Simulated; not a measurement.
# CH2 on Al(111), bridge start, 2x2 cell: photoemission fingerprints, part 4 of 5

Wanted: core-level shifts and unfolded surface bands for CH2 on Al(111), bridge start, 2x2 cell.

DFT, PBE, plane-wave PAW, default files, scalar-relativistic.

So far, work function, upper face (eV): step 2 (the clean face) 4.02; step 3 (relaxing the atoms) 3.38.

## Step 4: Layer-resolved bands, DOS and potential (continued)

Window up to 3.5 eV. Shell moments, by row:

```
element  shell  occupied states an atom  centre of occupied part (eV)  rms width of occupied part (eV)  centre up to the window's top (eV)  rms width up to the window's top (eV)
      H     1s                   0.7758                        -8.733                            3.707                              -6.867                                  5.374
      C     2s                    1.181                        -11.73                            3.836                              -9.411                                  6.248
      C     2p                    3.774                        -5.175                            2.269                              -4.551                                  2.959
     Al     3s                   0.9372                        -4.843                            3.067                              -2.666                                  4.037
     Al     3p                    1.979                         -4.16                            2.838                              -2.021                                  3.711
```

Shapes are the site's partial DOS without matrix elements, which overweights lines from ligand s bands. Emission peaks, by row:

```
                line  energy (eV)  height (%)
                 C K        -7.35         100
                 C K         -3.5       58.64
      C K, E along x         -7.4       231.5
      C K, E along y         -3.1       123.1
      C K, E along z        -5.85       115.7
           Al K-beta         -2.4         100
Al K-beta, E along x        -2.45       98.34
Al K-beta, E along y        -13.3       5.935
Al K-beta, E along y        -2.25       97.14
Al K-beta, E along z        -7.35       46.93
Al K-beta, E along z         -2.4       104.8
             Al L2,3       -13.35       6.616
             Al L2,3        -7.55       72.15
             Al L2,3        -5.05       92.67
             Al L2,3        -0.65         100
```

The spectra weight each projected shell by its atomic cross section (Dirac–Hartree–Slater) and angular factor, for linear light with the analyser at 30° from the polarisation. Broadening, on top of any smearing of the DOS itself: a Gaussian of 0.2 eV and a Lorentzian of 0.05 eV plus 0.03 times the binding energy (full widths), Fermi edge at 300 K. Each atom is damped by exp[−depth/(λ cos θ)], θ = 0° from the normal, λ from the universal curve. Curves are cut 10 eV under the photon energy, above any shell that the free atom's threshold puts out of reach, or at the lower edge of the window: 11.2 eV at 21.2 eV, 15.3 eV at 150 eV, 15.3 eV at 1486.7 eV and 15.3 eV at 8047.8 eV. Dipole terms alone, which is rough above 3 keV; no background, satellites or final-state effects.

How the area divides among the shells (%):

```
shell  21.2 eV  150 eV  1486.7 eV  8047.8 eV
 H 1s     15.5     1.4        0.1        0.0
 C 2s      0.9    15.8        7.2        3.8
 C 2p     68.2    11.4        0.4        0.0
Al 3s     11.3    31.8       78.9       93.7
Al 3p      4.1    39.6       13.5        2.4
```

Regions along c: top from 13.5 to 20.5 Å, middle from 10.4 to 13.5 Å, bottom from 3.5 to 10.4 Å.

States with weight above 0.08 nearest the zero at K of the zone, within the window kept, -8.0 to 3.8 eV (levels that the program groups as degenerate share a row):

| E (eV) | weight, total | weight, top | weight, middle | weight, bottom |
| --- | --- | --- | --- | --- |
| -1.87 | 0.79 | 0.10 | 0.30 | 0.38 |
| -1.29 | 0.11 | 0.05 | 0.04 | 0.03 |
| -1.06 | 0.54 | 0.20 | 0.17 | 0.16 |
| -0.96 | 0.54 | 0.22 | 0.16 | 0.16 |
| -0.53 | 0.82 | 0.13 | 0.20 | 0.48 |
| 0.56 | 0.81 | 0.16 | 0.24 | 0.41 |
| 0.78 | 0.29 | 0.08 | 0.12 | 0.10 |
| 1.30 | 0.20 | 0.07 | 0.07 | 0.07 |
| 1.37 | 0.16 | 0.04 | 0.03 | 0.09 |
| 1.75 | 0.67 | 0.13 | 0.22 | 0.32 |

States with weight above 0.08 nearest the zero at Γ of the zone, within the window kept, -8.0 to 3.8 eV (levels that the program groups as degenerate share a row):

```
E (eV)  weight, total  weight, top  weight, middle  weight, bottom
 -3.55           0.34         0.07            0.11            0.16
 -3.17           0.46         0.13            0.14            0.19
 -3.10           0.12         0.05            0.03            0.04
 -0.93           0.09         0.04            0.01            0.03
 -0.35           0.85         0.22            0.18            0.43
  1.35           0.10         0.10            0.00            0.00
  2.08           0.15         0.06            0.02            0.06
  2.26           0.11         0.04            0.02            0.05
  2.32           0.65         0.20            0.11            0.32
  2.97           0.84         0.56            0.04            0.14
```

States with weight above 0.08 nearest the zero at M of the zone, within the window kept, -8.0 to 3.8 eV (levels that the program groups as degenerate share a row):

```
E (eV)  weight, total  weight, top  weight, middle  weight, bottom
 -1.85           0.49         0.11            0.14            0.24
 -1.39           0.14         0.05            0.04            0.06
 -0.93           0.33         0.05            0.12            0.17
 -0.09           0.31         0.11            0.08            0.12
 -0.05           0.50         0.11            0.12            0.27
  0.06           0.17         0.04            0.04            0.08
  0.48           0.49         0.12            0.13            0.23
  0.91           0.17         0.05            0.04            0.08
  1.35           0.33         0.06            0.08            0.19
  2.08           0.26         0.07            0.08            0.12
```

The largest force component on a free atom is 0.046 eV/Å, a little over the usual target of 0.03 eV/Å. At the Fermi level the DOS is 6.80 states/eV a cell, and on the broadened curves Al 3p holds 65 % of the total there.

## Step 5: Core holes

XPS shifts tell sites apart. Each chosen atom gets a core hole in a self-consistent pass of its own.

The input, input.yaml:

```yaml
crystal:
  lattice:
    - [5.713422792, 0.0, 0.0]
    - [2.856711396, 4.9479692804, 0.0]
    - [0.0, 0.0, 24.0674852626]
  atoms:
    - { symbol: H, position: [0.3076599694, 0.188478517, 0.6838035855] }
    - { symbol: H, position: [0.0043060122, 0.187955528, 0.6837481319] }
    - { symbol: C_h, position: [0.1466073321, 0.2071198937, 0.655246844] }
    - { symbol: Al, position: [0.0085203928, -0.0037190634, 0.6010151057] }
    - { symbol: Al_h, position: [0.4951133652, -0.0037191838, 0.6010280866] }
    - { symbol: Al_h, position: [-0.0175964628, 0.5350612717, 0.6055535471] }
    - { symbol: Al, position: [0.5019389075, 0.4960129039, 0.5946360686] }
    - { symbol: Al, position: [0.8399837102, 0.3298665491, 0.5052724467] }
    - { symbol: Al, position: [0.3301204477, 0.3298509576, 0.5052719498] }
    - { symbol: Al, position: [0.8341731878, 0.8316202096, 0.5016470705] }
    - { symbol: Al, position: [0.3321746381, 0.8356451536, 0.5037212299] }
    - { symbol: Al_h, position: [0.166666667, 0.166666667, 0.408538532] }
    - { symbol: Al, position: [0.666666667, 0.166666667, 0.408538532] }
    - { symbol: Al, position: [0.166666667, 0.666666667, 0.408538532] }
    - { symbol: Al, position: [0.666666667, 0.666666667, 0.408538532] }
    - { symbol: Al, position: [0.0, 0.0, 0.31162375] }
    - { symbol: Al, position: [0.5, 0.0, 0.31162375] }
    - { symbol: Al, position: [0.0, 0.5, 0.31162375] }
    - { symbol: Al, position: [0.5, 0.5, 0.31162375] }
kpoints:
  mp_grid: { grid: [12, 12, 1] }
scf:
  occupations: { method: fermi_dirac, width: 0.05 }
  n_extra_bands: 15
hamiltonian:
  xc: pbe
  pseudopotentials: { kind: paw }
output:
  forces: true
  write_potential: true
  volumetric_format: []
  core_levels:
    shells: { C_h: "1s", Al_h: "2p" }
    counted_from: fermi_level
    add_spin: false
efield:
  axis: 3
  dipole_correction: true
```

Command:

```
dft run input.yaml --threads 4 --pin off --max-ram 12288MiB --backend cpu --events-out ev --progress --plain --runs-dir out
```

Numbers of over 12 decimals in the logs are rounded to 6 here.

What it wrote:

```text
[...]
Crystal: 19 atoms, lattice volume = 680.384 Å³
Basis set: ecut = 420 eV, 13425 PW (Γ), exchange–correlation on 80×80×324 points (8 copies of the dense FFT grid, shifted against one another)
Bands: 42, of which v1, the nominal top of the filled ones, is band 27 counted from 1 (26 counted from 0)
Symmetry: 1 space group operations
[...]
k-points: 74 of 144 (time reversal used)
[...]
SCF iter   1: F=—  HF=-8879.591747 eV  |F-HF|=—  |Δ(HF+E_count)|=         —  Δρ=1.57e-3  dr2=8.73e-2  ethr=1.77e-3  p=0.039 e·Å  D=1.04e-2 V/Å  ΔV_dip=-0.25 eV  dr2_dipole=2.09e-2  V_vac-E_F(+/−)=3.68/3.93 eV  ⟨swp⟩=10.7  Hψ=20353  notcnv=0  defer=105
[...]
SCF iter   7: F=-8879.589705 eV  HF=-8879.589705 eV  |F-HF|=1.44e-8  |Δ(HF+E_count)|=   1.37e-7  Δρ=8.99e-7  dr2=1.90e-8  ethr=1.85e-10  p=0.097 e·Å  D=2.57e-2 V/Å  ΔV_dip=-0.62 eV  dr2_dipole=1.01e-9  V_vac-E_F(+/−)=3.41/4.03 eV  ⟨swp⟩=33.5  Hψ=29995  notcnv=0
SCF 1 converged in 7 iterations: F = -8879.589705 eV  dr2 = 1.90e-8
[...]
── core hole 1/4: 1s of C_h 2 ──
── 1s of C_h 2: 282.600 eV over the cell without the hole, in 10 iterations ──
── core hole 2/4: 2p of Al_h 4 ──
── 2p of Al_h 4: 73.263 eV over the cell without the hole, in 9 iterations ──
── core hole 3/4: 2p of Al_h 5 ──
── 2p of Al_h 5: 73.004 eV over the cell without the hole, in 9 iterations ──
── core hole 4/4: 2p of Al_h 11 ──
── 2p of Al_h 11: 72.952 eV over the cell without the hole, in 9 iterations ──
SCF converged after 7 iterations
Free energy (F): -8879.589705 eV
[...]
Internal energy: -8879.533757 eV  (E = F + TS)
E sigma→0 (E₀):  -8879.561731 eV
Entropy (-TS):   -0.055948 eV (-2.945 meV/atom)
Fermi energy:    1.063846 eV
Dipole field:    D = 0.025741 V/Å  (p = 0.096788 e·Å, saw-weighted, corrected)
Work function:   Φ+ = 3.4123 eV   Φ− = 4.0318 eV
[...]
--- Forces (eV/Å), atoms counted from 1 ---
  atom   1  H       -0.00721111    -0.00002553    -0.00171445
  atom   2  H        0.00786976    -0.00042697    -0.00163241
  atom   3  C_h     -0.00168396     0.00566638     0.00870501
  atom   4  Al      -0.00612674    -0.02299521     0.03495468
  atom   5  Al_h     0.00588757    -0.02368993     0.03562025
  atom   6  Al_h    -0.00015502     0.02123104     0.04641671
  atom   7  Al       0.00135416     0.02422482     0.03128086
  atom   8  Al      -0.01767826     0.01325292    -0.01000367
  atom   9  Al       0.01804542     0.01361835    -0.00970215
  atom  10  Al       0.00029564    -0.00011190     0.01217073
  atom  11  Al      -0.00013711    -0.02175751     0.02079603
  atom  12  Al_h    -0.00029180     0.01745652     0.07103111
  atom  13  Al      -0.00006398     0.08866855     0.00958007
  atom  14  Al       0.02950350    -0.05836190    -0.00112849
  atom  15  Al      -0.02967978    -0.05834189    -0.00111283
  atom  16  Al      -0.01344039    -0.00983274    -0.04953343
  atom  17  Al       0.01356089    -0.01001110    -0.04941233
  atom  18  Al      -0.00007818     0.02133596    -0.03985036
  atom  19  Al       0.00002977     0.00005022    -0.10652550
  max |Σ_I F_I| component: 6.02e-5 eV/Å
--- Band table (eV; the first three rows and the last of 74) ---
  k-point 0: bands = [... 23 lower, -1.1079, -0.7914, -0.3228, 0.1327, 0.7162, 0.9711, 1.0115, 1.1208, ... 11 higher]
  k-point 1: bands = [... 23 lower, -0.9334, -0.5752, -0.2575, 0.3244, 0.6025, 0.8092, 0.8616, 1.4652, ... 11 higher]
  k-point 2: bands = [... 23 lower, -0.6840, -0.1766, -0.0275, 0.3702, 0.7002, 0.8471, 1.0406, 1.3934, ... 11 higher]
  k-point 73: bands = [... 23 lower, 0.3862, 0.5244, 0.9596, 1.3052, 1.5824, 1.6374, 1.7338, 1.9075, ... 11 higher]
--- Core levels from the Fermi level (as output.core_levels.counted_from types it; a hole's nearest image at 5.7 Å) ---
  the holes have no spin, as output.core_levels.add_spin types it
  atom         alike  shell      binding/eV   shift/eV difference/eV images/eV   SCF
  C_h 2            1     1s         282.600     +0.000       282.600         –    10
  Al_h 4           1     2p          73.263     +0.000        73.263         –     9
  Al_h 5           1     2p          73.004     -0.259        73.004         –     9
  Al_h 11          1     2p          72.952     -0.311        72.952         –     9
  the dataset of C_h with a 1s hole: scattering error 0.003 eV (0.001 eV in the local channel); free atom: scalar-relativistic, large and small components
  the dataset of Al_h with a 2p hole: scattering error 0.001 eV (0.004 eV in the local channel); free atom: scalar-relativistic, large and small components
  the two lines of Al_h's 2p: 2p1/2 +0.276 eV and 2p3/2 -0.138 eV off its levels, 1 : 2 in strength
```

Run time: 6.2 min. Hardware: 4 threads of Arm Neoverse V2, shared host; peak memory 2.1 GiB.

Each level is the free energy with the hole less that without it. The electron goes to the Fermi level, so the difference is a binding energy from E_F. The hole's nearest image is 5.7 Å away, and the holes carry no spin, so absolute levels are rough.

```
atom     region  shell  level (eV)  shift (eV)  potential at nucleus, shift (V)   j lines (eV)  doubts
  C3  adsorbate     1s      282.60           -                            +0.00              -       -
 Al5    layer 1     2p       73.26       +0.31                            +0.43  73.54 / 73.13       -
 Al6    layer 1     2p       73.00       +0.05                            -0.03  73.28 / 72.87       -
Al12    layer 3     2p       72.95       +0.00                            +0.00  73.23 / 72.81       -
```

Levels of p, d and f shells are means over their two j lines, weighted by degeneracy; the splitting comes from the atom's own solve. Shifts count from the last listed atom of each element. A higher potential at the nucleus binds core electrons more tightly, so that column is a rough initial-state shift.

The Al 2p lines of the listed atoms alone (other atoms of the cell aren't counted), as Gaussians 0.3 eV wide, no depth weighting. Intensity against Al 2p level; read off at these points:

Al 2p level (eV), intensity (%) and a bar:
```
    72.20          0 
    72.30          0 
    72.40          0 
    72.50          3 #
    72.60         17 #####
    72.70         53 ################
    72.80         93 ############################
    72.86        100 ##############################
    72.90         97 #############################
    73.00         82 #########################
    73.10         84 #########################
    73.17         88 ##########################
    73.20         87 ##########################
    73.30         68 ####################
    73.40         44 #############
    73.50         32 ##########
    73.60         23 #######
    73.70         11 ###
    73.80          3 #
    73.90          0 
    74.00          0 
    74.10          0
```

[end of part 4 of 5]

[Logs are printed without paths, hosts, clocks, repeated set-up lines and the standing remarks that a program may print on its own settings, such as how far it seeks lower states.]

[Hosts, paths, dates, database ids (printed as entryN), source tags and the programs' standing remarks are cut or masked in the printed files.]

[Maps of the electrostatic potential energy from the program leave out the sawtooth potential of an applied field or a dipole correction, so their vacuum need not be flat; work functions include it.]
